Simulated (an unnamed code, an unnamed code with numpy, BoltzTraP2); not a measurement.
# CsKCl2 (invented, CuAu-ordered zincblende type): Seebeck coefficient, 600 K against p-type doping, fitted and tested on a withheld row

System: CsKCl2 (invented, CuAu-ordered zincblende type), 1 K, 1 Cs and 2 Cl in the cell, space group P-4m2. Cell as run: a = 5.254, b = 5.254, c = 7.444 Å, angles 90.0, 90.0, 90.0°, 4 atoms. From the study “CsKCl2 (invented, CuAu-ordered zincblende type): band edges, effective masses and transport”.

Method: DFT PBE, scalar-relativistic, plane waves, PAW (unnamed code). Settings shared by all rows: cutoff 420 eV. Semilocal functionals usually give gaps that are too small, and light masses that are too light along with them. Spin–orbit coupling is left out, which can shift and split bands of the heavier elements. The structure was built on a prototype and is not known to exist; its stability against other structures was not tested.

Boltzmann transport in rigid bands with a constant relaxation time, without phonon drag. Mean of the diagonal.

Results; the value marked ? is withheld:

| p-type doping (cm⁻³) | Seebeck coefficient, 600 K (μV/K) |
| --- | --- |
| 1.000e17 | 994.7 |
| 1.000e18 | 796.3 |
| 3.000e18 | 701.7 |
| 1.000e19 | 598.0 |
| 3.000e19 | 503.5 |
| 1.000e20 | 400.3 |
| 3.000e20 | 307.3 |
| 1.000e21 | ? |

**Question.** Choose a law, fit it, and give the withheld Seebeck coefficient, 600 K (p-type doping = 1.000e21 cm⁻³).

**Law.** For a non-degenerate semiconductor the Seebeck coefficient moves by (k/e) ln 10 = 198 μV/K for each decade of carriers, a straight line in log10 n. Only rows with |S| over 200 μV/K (a picked bound, near the onset of degeneracy) and past any maximum of |S| are used. In symbols, S = c0 + c1 log10 n, with Seebeck coefficient, 600 K in μV/K.

**Fit.** Least squares on 7 rows: the means are 18.9187 for log10 n and 614.543 for the value; the sums about the means are Sxx = 8.63634 and Sxy = -1708.66. So c1 = Sxy/Sxx = -197.846 and c0 = 614.543 − c1 × 18.9187 = 4357.53.

| p-type doping (cm⁻³) | log10 n | computed | fit | computed − fit |
| --- | --- | --- | --- | --- |
| 1.000e17 | 17 | 994.7 | 994.15 | 0.55 |
| 1.000e18 | 18 | 796.3 | 796.30 | 0.00 |
| 3.000e18 | 18.477 | 701.7 | 701.93 | -0.23 |
| 1.000e19 | 19 | 598.0 | 598.46 | -0.46 |
| 3.000e19 | 19.477 | 503.5 | 504.08 | -0.58 |
| 1.000e20 | 20 | 400.3 | 400.61 | -0.31 |
| 3.000e20 | 20.477 | 307.3 | 306.24 | 1.06 |

The slope is -198 μV/K a decade, 100 % of the non-degenerate 198.

**Prediction.** At p-type doping = 1.000e21 cm⁻³, log10 n = 21, so the law predicts 202.76 μV/K. The computed value is 208.7 μV/K, 5.94 above the prediction (2.9 % of it). The row lies beyond the fitted rows, so this is an extrapolation. The miss is 11 times the rms residual of the fit, 0.55.

Measured cost of this study's runs, whether or not they are used above (unnamed code, PBE, CsKCl2, 4 atoms, cutoff 420 eV), all on 2 threads of Intel Xeon Platinum 8488C (Sapphire Rapids), shared host:

| run | k-mesh | dense mesh | runs | wall time |
| --- | --- | --- | --- | --- |
| SCF | 4×4×4 | – | 1 | 2.1 s |
| cell relaxation | 6×6×4 | – | 2 | 16 to 21 s each |
| SCF, dense-mesh levels and bands, from a saved state | 6×6×4 | 12×12×8 | 1 | 24 s |
| SCF and states at listed k-points, from a saved state | 6×6×4 | – | 1 | 16 s |

[Hosts, paths, dates, database ids (printed as entryN), source tags and the programs' standing remarks are cut or masked in the printed files.]
